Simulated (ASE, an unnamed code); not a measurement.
**Wurtzite SiC, size series (300 atoms): support functions against a reference**

Wanted: errors and times of a linear-scaling basis for wurtzite SiC, size series (300 atoms). A setting counts as converged where the r.m.s. difference of forces stays under 1 % of the r.m.s. force.

Main program and level: unnamed code; Kohn-Sham DFT, PBE, PAW (set soft_2), plane waves.

### 1. The structure

The cell holds 300 atoms: 150 Si and 150 C. Its edges and angles: a = 15.380 Å, b = 15.380 Å, c = 15.144 Å, α = 90.0°, β = 90.0°, γ = 120.0°. It derives from SiC (wurtzite), repeated 5×5×3. Wurtzite SiC (a = 3.076 Å, c = 5.048 Å), 5 x 5 x 3 conventional cells; every coordinate displaced by a Gaussian of 0.08 Å.

Limits known from the start: Only the Γ point is sampled, in a cell whose shortest periodic width is 13 Å.

### 2. Plane-wave single point

This run is the reference for what follows, at a cutoff of 420 eV.

Contents of input.yaml:

```yaml
crystal:
  lattice:
    - [15.38, 0.0, 0.0]
    - [-7.69, 13.31947, 0.0]
    - [0.0, 0.0, 15.144]
  atoms:
    - { symbol: Si, position: [0.0072, 0.00252, 0.00136] }
    - { symbol: C, position: [0.06298, 0.13689, 0.04325] }
    - { symbol: Si, position: [0.06554, 0.13664, 0.16935] }
    - { symbol: C, position: [0.00401, 0.00547, 0.20504] }
    - { symbol: Si, position: [0.00079, 0.00345, 0.32823] }
    - { symbol: C, position: [0.0732, 0.13752, 0.37351] }
    - { symbol: Si, position: [0.07697, 0.14874, 0.50103] }
    - { symbol: C, position: [0.00134, 0.00285, 0.54285] }
    - { symbol: Si, position: [0.01074, 0.00269, 0.67354] }
    - { symbol: C, position: [0.07422, 0.1262, 0.70974] }
    - { symbol: Si, position: [0.06617, 0.12833, 0.83558] }
    - { symbol: C, position: [0.00073, 0.99843, 0.87878] }
    - { symbol: Si, position: [0.00195, 0.20921, 0.00422] }
    - { symbol: C, position: [0.06051, 0.33428, 0.03868] }
    - { symbol: Si, position: [0.05747, 0.32962, 0.17323] }
    - { symbol: C, position: [0.00452, 0.2085, 0.21421] }
    - { symbol: Si, position: [0.9964, 0.20915, 0.33338] }
    - { symbol: C, position: [0.04578, 0.32075, 0.37488] }
    - { symbol: Si, position: [0.06324, 0.33251, 0.51172] }
    - { symbol: C, position: [0.99682, 0.20124, 0.53811] }
    - { symbol: Si, position: [0.00859, 0.21061, 0.66254] }
    - { symbol: C, position: [0.06177, 0.31763, 0.71556] }
    - { symbol: Si, position: [0.05923, 0.33247, 0.82503] }
    - { symbol: C, position: [0.99351, 0.20321, 0.87971] }
    - { symbol: Si, position: [0.00088, 0.4026, 0.99281] }
    - { symbol: C, position: [0.07736, 0.5277, 0.04067] }
    - { symbol: Si, position: [0.0534, 0.5261, 0.17281] }
    - { symbol: C, position: [0.00215, 0.40928, 0.21475] }
    - { symbol: Si, position: [0.98626, 0.39369, 0.3341] }
    - { symbol: C, position: [0.07281, 0.54214, 0.3834] }
    - { symbol: Si, position: [0.07642, 0.54682, 0.50995] }
    - { symbol: C, position: [0.00939, 0.40361, 0.54433] }
    [... 262 atom lines left out ...]
    - { symbol: Si, position: [0.86857, 0.9298, 0.50551] }
    - { symbol: C, position: [0.79143, 0.78691, 0.54473] }
    - { symbol: Si, position: [0.79794, 0.79494, 0.66828] }
    - { symbol: C, position: [0.86577, 0.9343, 0.7147] }
    - { symbol: Si, position: [0.86296, 0.92837, 0.83156] }
    - { symbol: C, position: [0.79432, 0.7976, 0.88167] }
kpoints:
  mp_grid: { grid: [1, 1, 1] }
hamiltonian:
  xc: pbe
scf:
  occupations: { method: fixed }
output:
  forces: true
  stress: true
  populations: true
  dos:
    method: { smearing: { sigma: 0.08 } }
    de: 0.1
    projected: { site_lists: { C: [C], Si: [Si] } }
  eigenvalues: true
```

Command:

```bash
$ dft run input.yaml --threads 32 --pin off --max-ram 92160MiB --backend cuda --events-out ev --progress --plain --runs-dir out --max-vram 78GiB
```

Numbers of over 12 decimals in the logs are rounded to 6 here.

The log of the run:

```text
Engine: dft, aarch64-unknown-linux-gnu
Pseudopotentials: kind: paw
Pseudopotential: Si, paw, valence charge 4, recommended cutoff 420 eV (normal), Si.paw
Pseudopotential: C, paw, valence charge 4, recommended cutoff 420 eV (normal), C.paw
[... 5 lines on functional and potentials left out ...]
device memory: the entry about to start is reckoned to put 10.1 GiB on a device that reports 132.0 GiB free (of which the cap on the GPU budget leaves the run 78.0 GiB)
GPU FFT provider: cuFFT
GPU libraries: cuBLAS 13.8.1, cuFFT 12.4.0, cuSOLVER 12.3.2
GPU matrix products: emulated (plane waves: as basis.precision tells), large ones in fixed point in workspaces of 1.00 GiB
Crystal: 300 atoms, lattice volume = 3102.301 Å³
Basis set: ecut = 420 eV, 60603 PW (Γ), exchange–correlation on 216×216×216 points (8 copies of the dense FFT grid, shifted against one another)
Bands: 900, of which v1, the nominal top of the filled ones, is band 600 counted from 1 (599 counted from 0)
Symmetry: 1 space group operations
Space group: P1 (ITA 1), of the structure as read, at distance tolerance 1.5e-4 Å
k-points: 1
[... 5 lines on functional and potentials left out ...]
Initial density: superposition of atomic densities (neutral atoms: chi_scale 0, normalization atom), corrected by the library's trained network
Initial wavefunctions: pseudopotential atomic-orbital guess
GPU buffer pool allocated for 1259712 grid points (all kernels)
GPU transforms: local potential and band sums: pruned to the plane-wave sphere, on 108×108×108
Functional: x = pbe(κ = 0.804, μ = 0.219515), c = pbe(β = 0.066725)
SCF iter   1: F=—  HF=-132991.728170 eV  |F-HF|=—  |Δ(HF+E_count)|=         —  Δρ=2.88e-3  dr2=4.50e-1  ethr=1.77e-3  ⟨swp⟩=5.0  Hψ=3314  notcnv=0  defer=297
preconditioner: auto → Resta (q_TF=auto, 2.329 Å⁻¹)  ε∞=4.9  [insulator: Δε(μ)=1.909 eV  Ē_g=11.732 eV  n_scr=658 (ndim 8)  ℏωp=23.1 eV  f_vac=0.000  ε∞_Penn≈4.9]
SCF iter   2: F=—  HF=-132991.675982 eV  |F-HF|=—  |Δ(HF+E_count)|=   5.22e-2  Δρ=1.52e-3  dr2=7.54e-2  ethr=3.75e-5  ⟨swp⟩=3.0  Hψ=1425  notcnv=0  defer=298
SCF iter   3: F=—  HF=-132991.673065 eV  |F-HF|=—  |Δ(HF+E_count)|=   2.92e-3  Δρ=4.43e-4  dr2=5.97e-3  ethr=6.29e-6  ⟨swp⟩=4.0  Hψ=1208  notcnv=0  defer=298
SCF iter   4: F=—  HF=-132991.677022 eV  |F-HF|=—  |Δ(HF+E_count)|=   3.96e-3  Δρ=1.18e-4  dr2=3.98e-4  ethr=4.98e-7  ⟨swp⟩=2.0  Hψ=969  notcnv=0  defer=298
SCF iter   5: F=—  HF=-132991.677122 eV  |F-HF|=—  |Δ(HF+E_count)|=   1.00e-4  Δρ=3.09e-5  dr2=2.54e-5  ethr=3.31e-8  ⟨swp⟩=2.0  Hψ=1169  notcnv=0  defer=297
SCF iter   6: F=—  HF=-132991.676970 eV  |F-HF|=—  |Δ(HF+E_count)|=   1.51e-4  Δρ=1.13e-5  dr2=4.76e-6  ethr=2.12e-9  ⟨swp⟩=2.0  Hψ=1500  notcnv=0  defer=297
SCF iter   7: F=—  HF=-132991.676971 eV  |F-HF|=—  |Δ(HF+E_count)|=   2.75e-7  Δρ=3.24e-6  dr2=3.32e-7  ethr=3.97e-10  ⟨swp⟩=2.0  Hψ=1151  notcnv=0  defer=297
SCF iter   8: F=-132991.676971 eV  HF=-132991.676971 eV  |F-HF|=2.91e-10  |Δ(HF+E_count)|=   1.41e-7  Δρ=7.78e-7  dr2=2.33e-8  ethr=8.33e-12  ⟨swp⟩=16.0  Hψ=5875  notcnv=0
SCF 1 converged in 8 iterations: F = -132991.676971 eV  dr2 = 2.33e-8
  greatest PAW one-centre occupation: 0.694 electrons in one spin orbital (limit 2), on the C atom at site 237 (counted from 0), in its partial waves of l = 0
SCF converged after 8 iterations
Free energy (F): -132991.676971 eV
Harris-Foulkes:  -132991.676971 eV  (|F-HF|=2.91e-10)
Internal energy: -132991.676971 eV  (E = F + TS)
E sigma→0 (E₀):  -132991.676971 eV
Fermi energy:    9.941431 eV
--- Per-component energies (eV) ---
  E_band       = 4284.504569
  E_kinetic    = 20484.049763
  E_local      = -16370.130487  (includes V_loc(G=0)·N_el)
  E_nonlocal   = 7848.747448
  E_hartree    = 5078.577349
  E_xc         = -15856.948456
  E_vxc        = -16443.382995  (∫ρ·V_xc dr)
  E_paw        = -91823.374374  (= ΣΔE_a)
  E_vpaw       = -1391.933351  (= ΣTr[D̂ρ^β])
  E_aug_tail   = 0.002063  (compensation charges beyond the density's cutoff)
  E_ewald      = -42352.600277
  E_smearing   = -0.000000  (= −TS)
  E_closure    = 0.000000  (closes the sum)
  Σ components = -132991.676971   (vs F -132991.676971, Δ=0.00e0)
--- Forces (eV/Å), atoms counted from 1 ---
[... 300 lines of forces left out ...]
  max |Σ_I F_I| component: 2.79e-5 eV/Å
--- Stress (GPa, compression-positive) ---
        8.998383       0.523146      -0.599879
        0.523145      11.308770       0.316095
       -0.599879       0.316094       9.716747
  P = ⅓ Tr σ = 10.0080 GPa (100.080 kbar)
--- Band table (eV) ---
[... left out ...]
--- Löwdin populations: 300 sites ---
  site symbol       q [e]
[... 300 lines, one an atom, left out ...]
  spilling = 0.010477 (of n_electrons = 1200.000000)
```

Run time: 5.1 s. Hardware: 1 × NVIDIA GB200 with 32 threads of Arm Neoverse V2, shared host; peak memory 1.6 GiB; 13 s of CPU time.

The column dr2 measures how far the density is from self-consistency, as an energy; F and HF (Harris–Foulkes) agree once it is small.

That memory is the host's; the program planned up to 10.1 GiB on the GPU. Forces of this run were stored rounded, and per-atom blocks of the log weren't kept.

Numbers from this run:

* free energy: -132991.6770 eV
* free energy per atom: -443.3056 eV/atom
* SCF cycles: 8
* pressure: 10.01 GPa
* r.m.s. force component: 2.761 eV/Å
* longest force: 22.56 eV/Å
* Fermi energy: 9.941 eV
* gap (highest filled to lowest empty level): 1.832 eV
* spilling of the projection: 0.01048

Length of the force by element:

```
element  coordination  atoms  mean length of the force (eV/Å)  spread  least  most
      C           all    150                             3.91    2.66  0.514  21.0
     Si           all    150                             4.00    2.73  0.768  22.6
```

Löwdin charges by element (they lack the spilled electrons, 0.042 e an atom on average):

```
element  coordination  atoms  mean charge (e)  spread  least    most
      C           all    150           -0.998  0.0383  -1.14  -0.911
     Si           all    150             1.08  0.0455  0.945    1.22
```

States in the cell by windows of 1 eV, zero at the Fermi level; some projections on atomic orbitals stand beside the total:

```
from (eV)  to (eV)  total   C p  Si p  Si s   C s
      -10       -9    2.5   1.2   0.7   0.5   0.1
       -9       -8   71.2  35.8  12.4  19.5   3.3
       -8       -7   80.4  39.5  13.8  19.3   7.4
       -7       -6   86.1  43.4  21.9  11.6   8.6
       -6       -5   87.4  47.0  25.4   7.0   7.3
       -5       -4  121.2  72.1  36.4   7.2   4.5
       -4       -3  140.4  88.6  37.8   6.5   5.7
       -3       -2  139.0  96.7  34.1   2.8   3.2
       -2       -1  120.5  89.3  25.9   1.5   1.4
       -1        0   49.9  40.9   6.7   0.4   0.4
        0        1    1.2   1.1   0.1   0.0   0.0
        1        2    2.9   0.6   1.4   0.2   0.3
        2        3   51.7   6.6  22.7   5.7   8.0
        3        4   80.7  12.7  36.4   7.6  10.1
        4        5   95.5  16.9  39.3  12.1  10.9
```

The curve was stored every 0.100 eV, coarse against its broadening of 0.08 eV, so these counts are rough.

With fixed occupations the program's Fermi level is the highest filled level; weight inside the gap is the broadening of levels at its edges.

Between -17 and -10 eV lie 300 more states.

Not all projections were asked for or kept, so they needn't add up to the total.

The levels nearest the highest filled one (over half full), pooled over k-points and spins:

```
level less the highest filled one (eV)  occupation
                                -0.339           2
                                -0.252           2
                                -0.204           2
                               -0.0994           2
                               -0.0729           2
                                     0           2
                                  1.83           0
                                  2.03           0
                                  2.07           0
                                  2.11           0
                                  2.21           0
                                  2.23           0
```

Mean Löwdin charges: C -1.00, Si +1.08 e (they miss 1.0 % of the electrons, so they add up to more than the cell's charge).

### 3. Structure statistics

Bonds and neighbours are counted at the geometry of the runs.

Density 3.22 g/cm³, 10.34 Å³ an atom.

g(r), total and by pair (bins of 0.2 Å):

```
r (Å)  total   C-C  C-Si  Si-Si
 1.40   0.01  0.00  0.03   0.00
 1.60   0.27  0.00  0.55   0.00
 1.80   2.43  0.00  4.85   0.00
 2.00   1.80  0.00  3.61   0.00
 2.20   0.13  0.00  0.26   0.00
 2.40   0.00  0.00  0.00   0.00
 2.60   0.00  0.02  0.00   0.00
 2.80   0.35  0.78  0.01   0.62
 3.00   2.81  5.13  0.25   5.61
 3.20   2.29  4.13  0.55   3.90
 3.40   0.66  0.35  1.01   0.28
 3.60   1.73  0.00  3.46   0.00
 3.80   0.59  0.00  1.18   0.00
 4.00   0.06  0.05  0.07   0.04
 4.20   0.64  0.79  0.45   0.84
 4.40   1.58  1.48  1.72   1.42
 4.60   0.88  0.27  1.47   0.30
 4.80   0.98  0.07  1.91   0.05
 5.00   0.39  0.54  0.27   0.49
 5.20   1.11  2.14  0.01   2.25
 5.40   1.44  2.65  0.19   2.72
 5.60   0.90  0.53  1.31   0.43
 5.80   1.15  1.25  1.01   1.30
 6.00   1.25  1.80  0.71   1.75
 6.20   1.07  0.89  1.27   0.85
 6.40   1.22  0.12  2.30   0.14
 6.60   0.74  0.14  1.35   0.12
 6.80   0.92  1.04  0.80   1.05
```

Bonds by pair of elements; cutoffs follow the first minimum of g(r), held within bounds set by covalent radii, and pairs that aren't listed don't count as bonded (cutoffs were set anew for this text, so counts can differ from the run's own analysis):

```
pair A-B  cutoff (Å)  bonds  mean length (Å)  spread (Å)  shortest (Å)  B about A  A about B
    C-Si        2.28    600             1.89       0.117          1.44          4          4
```

How many atoms have how many bonded neighbours:

```
element  mean    4
      C     4  150
     Si     4  150
```

Bond angles (no mean is given where the spread exceeds 20°):

```
  angle  count  mean (°)  spread (°)
Si-C-Si    900       109         5.2
 C-Si-C    900       109         5.2
```

Rings of the network by King's shortest-path rule, up to 12 atoms, one path for each pair of neighbours; H, halogens, alkali and alkaline-earth atoms are left out, and the last column divides by all other atoms, bonded or not:

```
ring size (atoms)  rings  per network atom
                6    583              1.94
```

For some of the pairs, g(r) has its first main peak near 3.08 Å (C-C), 1.88 Å (C-Si) and 3.08 Å (Si-Si). Counting bonds as in the table, all C atoms have 4 and all Si atoms have 4 bonded neighbours. The Si-C-Si angle averages 109° with a spread of 5°. All rings counted have 6 atoms.

A closer look about C238, whose charge lies farthest from its element's mean: 8 atoms, nearest first, numbered in the order of the input, with positions taken from that point.

```
 atom      x      y      z  distance (Å)  bonds  Löwdin charge (e)     Fx     Fy  Fz (eV/Å)
 C238   0.00   0.00   0.00          0.00      4              -1.14  -1.55   0.56     -20.97
Si239   0.04   0.07   1.44          1.44      4               1.19  -0.51   0.08      22.55
Si237   0.00  -1.66  -0.76          1.83      4               1.11  -4.26  -1.52      -1.18
Si249   1.48   0.96  -0.81          1.94      4               1.10   0.66  -0.46       1.33
Si189  -1.57   1.03  -0.86          2.06      4               1.02  -1.17  -1.66       2.09
 C192  -1.54   0.87   2.26          2.87      4              -0.98  -1.55  -1.33       1.54
 C226   1.39  -2.53  -0.23          2.90      4              -0.99   3.91  -3.24       2.11
 C252   1.56   0.99   2.24          2.90      4              -1.00  -1.16  -2.60       1.84
```

The column of bonds counts only the pairs C-Si within 2.28 Å; other neighbours, such as metal atoms beside each other in a compound, aren't counted, and periodic images can show an atom twice.

### 4. Support functions medium

With localised support functions most steps grow linearly with size, though the diagonalisation grows faster unless the density matrix is cut; this run measures error and cost at this size. The level medium gives here a grid of 72×72×72 points and a radius of 3.44 Å.

This step: Kohn-Sham DFT, PBE, PAW (set soft_2), localised support functions (medium) (unnamed code).

input.yaml, the sections that differ from step 2:

```yaml
scf:
  occupations: { method: fixed }
  eigensolver: { kind: { support_functions: { accuracy: medium } } }
  max_iter: 150
output:
  forces: true
  eigenvalues: true
# crystal, kpoints, hamiltonian: as in step 2
```

The log of the run:

```text
Warning: scf.eigensolver.kind.support_functions: disabling space-group detection — the functions' gradient is summed over unrotated k-points, so no spatial operation reduces the k-mesh or symmetrises the density; time reversal is kept, so that k and −k are solved as one point where they differ and the mesh holds both, and exact exchange and, on two spinor components, a DFT+U term hold to it where the run has them: [...]
settings of this run that can trade accuracy for cost: scf.eigensolver.kind.support_functions [...]
[...]
GPU FFT provider: cuFFT
GPU libraries: cuBLAS 13.8.1, cuFFT 12.4.0, cuSOLVER 12.3.2
[...]
Crystal: 300 atoms, lattice volume = 3102.301 Å³
Basis set: ecut = 420 eV, 60603 PW (Γ), exchange–correlation on 216×216×216 points (8 copies of the dense FFT grid, shifted against one another)
Bands: 720, of which v1, the nominal top of the filled ones, is band 600 counted from 1 (599 counted from 0)
Symmetry: 1 space group operations
k-points: 1
[...]
GPU buffer pool allocated for 1259712 grid points (all kernels)
Eigensolver: Support functions (medium, 72×72×72 points, laid for a spacing of at most 0.228497 Å, radius 3.441461 Å, 2 species' potentials softened for the grid, 2 wholly corrected for its errors in the mean over positions, 2 with the egg-box correction, energy correction by stochastic trace)
[...]
SCF iter   1: F=—  HF=-133122.788024 eV  |F-HF|=—  |Δ(HF+E_count)|=         —  Δρ=1.45e-1  dr2=8.16e2  ethr=1.00e-1
[...]
SCF iter   8: F=—  HF=-132992.093643 eV  |F-HF|=—  |Δ(HF+E_count)|=   1.55e-2  Δρ=2.91e-5  dr2=3.47e-5  ethr=2.16e-8  κ⁻¹=1.2e-6(r=6)
SCF iter   9: F=-132992.104173 eV  HF=-132992.104174 eV  |F-HF|=1.50e-6  |Δ(HF+E_count)|=   1.05e-2  Δρ=1.06e-5  dr2=3.65e-6  ethr=2.89e-9
SCF 1 converged in 9 iterations: F = -132992.214624 eV  dr2 = 3.65e-6
[...]
SCF converged after 9 iterations
Stability not checked: this state was not tested for a lower state beside it, because the mixer in use, unlike msr1, does not test its closes by its own steps (another_mixer; see scf.mixing.algorithm and scf.lower_state_search)
Free energy (F): -132992.214624 eV
[...]
Internal energy: -132992.214624 eV  (E = F + TS)
E sigma→0 (E₀):  -132992.214624 eV
Fermi energy:    9.941121 eV
[...]
Σ components = -132992.214624   (vs F -132992.214624, Δ=0.00e0)
--- Forces (eV/Å), atoms counted from 1 ---
[... 300 lines of forces left out ...]
  max |Σ_I F_I| component: 3.56e-2 eV/Å
--- Band table (eV) ---
[... left out ...]
```

Wall time 5.7 s (1 × NVIDIA GB200 with 32 threads); peak memory 1.2 GiB; 16 s of CPU time.

That memory is the host's; the program planned up to 6.4 GiB on the GPU.

The program notes that the band table was not solved further than the SCF left it and it switched symmetry off.

Keys that differ from the reference: support_functions.accuracy = "medium" and scf.max_iter = 150.

Forces differ from the reference by 0.55 meV/Å r.m.s., 0.020 % of their size, well within a tolerance of 1 %; the energy by -1.8 meV/atom. The two runs also began from different starting densities, which bears on cycles and time.

### 5. All settings compared

Each row is set against the plane-wave reference (Kohn-Sham DFT, PBE, PAW (set soft_2), plane waves; r.m.s. force component 2.76 eV/Å). Energies are set beside the reference only for runs with its functional, potentials and electron count. Times are for 1 × NVIDIA GB200 with 32 threads of Arm Neoverse V2, shared host. The reference's time includes the DOS and the stress, which some other runs skip.

```
                     run  Δ force, r.m.s. (meV/Å)  share of r.m.s. force (%)  Δ energy (meV/atom)  Δ gap (eV)  cycles   time  host memory (GiB)  planned on the GPU (GiB)
               reference                        -                          -                    -           -       8  5.1 s                1.6                        10
support functions medium                    0.547                     0.0198                -1.79      1.0e-4       9  5.7 s                1.2                       6.4
```

### 6. Results

```json
{
  "free energy per atom": "-443.3056 eV/atom",
  "density": "3.219 g/cm³",
  "pressure": "10.01 GPa",
  "r.m.s. force component": "2.761 eV/Å",
  "gap (highest filled to lowest empty level)": "1.832 eV",
  "wall time of the 2 DFT runs": "11 s"
}
```

Against plane waves at 420 eV, the forces differ by 0.55 meV/Å (0.020 %) with support functions medium. Differences between support functions and plane waves include what basis error the plane-wave run still has.

Between filled and empty levels lie 1.83 eV at Γ alone; the mesh holds the band edges only if they fold onto it, so the gap at this level can be narrower or closed, while semilocal functionals tend to narrow gaps against experiment. Counting bonds as in the table, all C atoms have 4 and all Si atoms have 4 bonded neighbours.

What to keep in mind: The geometry was built by rule, was displaced at random and isn't relaxed at this level: its force components are 2.8 eV/Å r.m.s. The pressure of 10 GPa belongs to a cell and atoms that aren't relaxed at this level.

[Logs are printed without paths, hosts, clocks, repeated set-up lines and the standing remarks that a program may print on its own settings, such as how far it seeks lower states.]

[Hosts, paths, dates, database ids (printed as entryN), source tags and the programs' standing remarks are cut or masked in the printed files.]
